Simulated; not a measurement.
# Changed inputs in constrained RPA: MnS2 (1T sheet), part 2 of 2

Wanted: the sensitivity and cost of U and J for MnS2 (1T sheet).

Constrained RPA on LDA, plane waves, PAW.

So far. Step 4 (Changed: accuracy high): On the Mn t2g shell, screening brings the on-site interaction from 20.0 eV down to U = 4.20 eV. Step 5 (Changed: smooth pair densities): On the Mn t2g shell, screening brings the on-site interaction from 20.0 eV down to U = 4.23 eV.

### 7. Changed: strain +3%

The cell differs from the one that the last finished run ended in (a 2.984 → 3.073 Å, b 2.984 → 3.073 Å).

input.yaml

```yaml
crystal:
  lattice:
    - [0.0, 2.1731617637, 2.1731617637]
    - [2.1731617637, -2.1731617637, 0.0]
    - [16.96351674, 16.96351674, -16.96351674]
  atoms:
    - { symbol: Mn, position: [0.0, 0.0, 0.3197713847] }
    - { symbol: S, position: [0.3333333333, 0.6666666667, 0.3681045804] }
    - { symbol: S, position: [0.6666666667, 0.3333333333, 0.2714381889] }
  periodic: [true, true, false]
kpoints:
  mp_grid: { grid: [9, 9, 1] }
hamiltonian:
  xc: lda
scf:
  occupations: { method: gaussian, width: 0.08 }
  n_extra_bands: 19
  max_iter: 150
  lower_state_search: "off"
output:
  crpa:
    kmesh: [6, 6, 1]
    target_bands: [v8, c1]
    projections:
      - { species: Mn, l: d, shell: 3, orbitals: [dxz, dyz, dxy] }
      - { species: S, l: p, shell: 3 }
  local_orbitals:
    kmesh: [12, 12, 1]
    orbitals:
      - { species: Mn, l: d, shell: 3, orbitals: [dxz, dyz, dxy] }
      - { species: S, l: p, shell: 3 }
    window: { bands: [v8, c1] }
    seedname: lo
```

On the command line:

```console
$ dft run input.yaml --threads 8 --pin off --max-ram 14745MiB --backend cpu --events-out ev --progress --plain --runs-dir out
```

Numbers of over 12 decimals in the logs are rounded to 6 here.

Output:

```text
[...]
Crystal: 3 atoms, lattice volume = 240.337 Å³
Basis set: ecut = 420 eV, 4659 PW (Γ)
Bands: 33, of which v1, the nominal top of the filled ones, is band 14 counted from 1 (13 counted from 0)
Symmetry: 12 space group operations
[...]
k-points: 12 of 81
[...]
screened: U = 3.7109 eV, U' = 2.8406 eV, J = 0.3303 eV
      screened, to within: U = 9.0e-3 eV, U' = 9.0e-3 eV, J = 7.9e-4 eV
      bare: V = 11.6351 eV, V' = 9.9388 eV, J = 0.5447 eV
    Site 2, 3P, 3 of 3 p orbitals (Wannier functions 7, 8, 9; wannier90's mr 1, 2, 3):
      screened: U = 3.7109 eV, U' = 2.8406 eV, J = 0.3303 eV
      screened, to within: U = 9.0e-3 eV, U' = 9.0e-3 eV, J = 7.9e-4 eV
      bare: V = 11.6351 eV, V' = 9.9388 eV, J = 0.5447 eV
[...]
[key lines of the parts left out:]
SCF converged after 10 iterations
Free energy (F): -5581.456051 eV
Fermi energy:    -5.430243 eV
```

The job ended after 2.2 min (8 threads of Arm Neoverse V2, shared host; peak memory 2.3 GiB).

Numbers from this step:

```yaml
u: 4.210 eV
u_prime_inter_orbital: 3.088 eV
j: 0.5516 eV
bare_v: 20.14 eV
bare_j: 0.7302 eV
stated_bound_on_u: 0.01034 eV
u_over_bare_v: 0.2091
electrons_in_the_window: 15
head_of_the_constrained_inverse_dielectric_matrix: 0.5920
least_eigenvalue_of_the_projection_s_overlap: 0.2809
target_functions: 9
bands_in_the_sums: 30
r_m_s_miss_of_the_model_bands: 0.002151 eV
width_of_the_target_bands: 7.598 eV
weight_of_the_projected_orbitals_in_the_window: 0.9558
```

On the Mn t2g shell, screening brings the on-site interaction from 20.1 eV down to U = 4.21 eV.

### 8. Changed: strain -3%

The cell differs from the one that the last finished run ended in (a 3.073 → 2.894 Å, b 3.073 → 2.894 Å).

input.yaml, as its differences from that of step 7:

```diff
@@ -2,4 +2,4 @@
   lattice:
-    - [0.0, 2.1731617637, 2.1731617637]
-    - [2.1731617637, -2.1731617637, 0.0]
+    - [0.0, 2.0465698163, 2.0465698163]
+    - [2.0465698163, -2.0465698163, 0.0]
     - [16.96351674, 16.96351674, -16.96351674]
```

Output:

```text
[...]
Crystal: 3 atoms, lattice volume = 213.152 Å³
Basis set: ecut = 420 eV, 4155 PW (Γ)
Bands: 33, of which v1, the nominal top of the filled ones, is band 14 counted from 1 (13 counted from 0)
Symmetry: 12 space group operations
[...]
k-points: 12 of 81
[...]
screened: U = 3.6009 eV, U' = 2.7413 eV, J = 0.3358 eV
      screened, to within: U = 8.4e-3 eV, U' = 8.4e-3 eV, J = 8.0e-4 eV
      bare: V = 11.6919 eV, V' = 10.0265 eV, J = 0.5566 eV
    Site 2, 3P, 3 of 3 p orbitals (Wannier functions 7, 8, 9; wannier90's mr 1, 2, 3):
      screened: U = 3.6009 eV, U' = 2.7413 eV, J = 0.3358 eV
      screened, to within: U = 8.4e-3 eV, U' = 8.4e-3 eV, J = 8.0e-4 eV
      bare: V = 11.6919 eV, V' = 10.0265 eV, J = 0.5566 eV
[...]
[key lines of the parts left out:]
SCF converged after 8 iterations
Free energy (F): -5581.445131 eV
Fermi energy:    -5.264452 eV
```

It took 2 min on 8 threads; peak memory 2.2 GiB.

Numbers from this step:

```
U                                                 : 4.152 eV
U prime (inter-orbital)                           : 3.052 eV
J                                                 : 0.5406 eV
bare V                                            : 19.83 eV
bare J                                            : 0.7145 eV
stated bound on U                                 : 0.01004 eV
U over bare V                                     : 0.2093
electrons in the window                           : 15.00
head of the constrained inverse dielectric matrix : 0.5626
least eigenvalue of the projection's overlap      : 0.2384
target functions                                  : 9
bands in the sums                                 : 30
r.m.s. miss of the model bands                    : 0.003968 eV
width of the target bands                         : 9.193 eV
weight of the projected orbitals in the window    : 0.9506
```

On the Mn t2g shell, screening brings the on-site interaction from 19.8 eV down to U = 4.15 eV.

### 9. Side by side

Times are wall times on 8 threads of Arm Neoverse V2, shared host, good to a factor of about two.

```tsv
run	bare V (eV)	U (eV)	J (eV)	bound on U (eV)	width (eV)	time
target window	20.00	4.195	0.547	0.0086	8.33	2.1 min
9×9×1 mesh	20.04	4.146	0.549	0.0105	8.33	8.7 min
accuracy high	20.00	4.197	0.547	0.0008	8.33	3.2 min
smooth pair densities	20.00	4.230	0.568	0.0124	8.33	1.8 min
strain +3%	20.14	4.210	0.552	0.0103	7.60	2.2 min
strain -3%	19.83	4.152	0.541	0.0100	9.19	2 min
```

### 10. What came out

| Quantity | Value |
| --- | --- |
| target window | U 4.19 eV, J 0.55 eV |
| 9×9×1 mesh | U 4.15 eV, J 0.55 eV |
| accuracy high | U 4.20 eV, J 0.55 eV |
| smooth pair densities | U 4.23 eV, J 0.57 eV |
| strain +3% | U 4.21 eV, J 0.55 eV |
| strain -3% | U 4.15 eV, J 0.54 eV |

In words: 9×9×1 mesh moves U by −0.05 eV at 4.1 times the time. Accuracy high moves U by +0.003 eV (within the solver's bounds, for the mean over orbitals). Smooth pair densities moves U by +0.04 eV. Strain +3% moves U by +0.02 eV (within the solver's bounds, for the mean over orbitals). Strain -3% moves U by −0.04 eV. The printed bound covers the solver alone, not the mesh. The parent state is non-magnetic and the interaction static (zero frequency); U depends on the window and the orbitals, so it belongs to this model alone. A window that holds the anion p bands defines a model with explicit ligands; its U belongs to that model and is not the U of DFT+U.

[Paths, hosts, dates, memory and timing lines, banners, echoed tables and standing remarks are left out of the program output.]

[Logs are printed without paths, hosts, clocks, repeated set-up lines and the standing remarks that a program may print on its own settings, such as how far it seeks lower states.]

[Runs of the session that timed out or met a known fault of the program may be left out.]

[Hosts, paths, dates, database ids (printed as entryN), source tags and the programs' standing remarks are cut or masked in the printed files.]
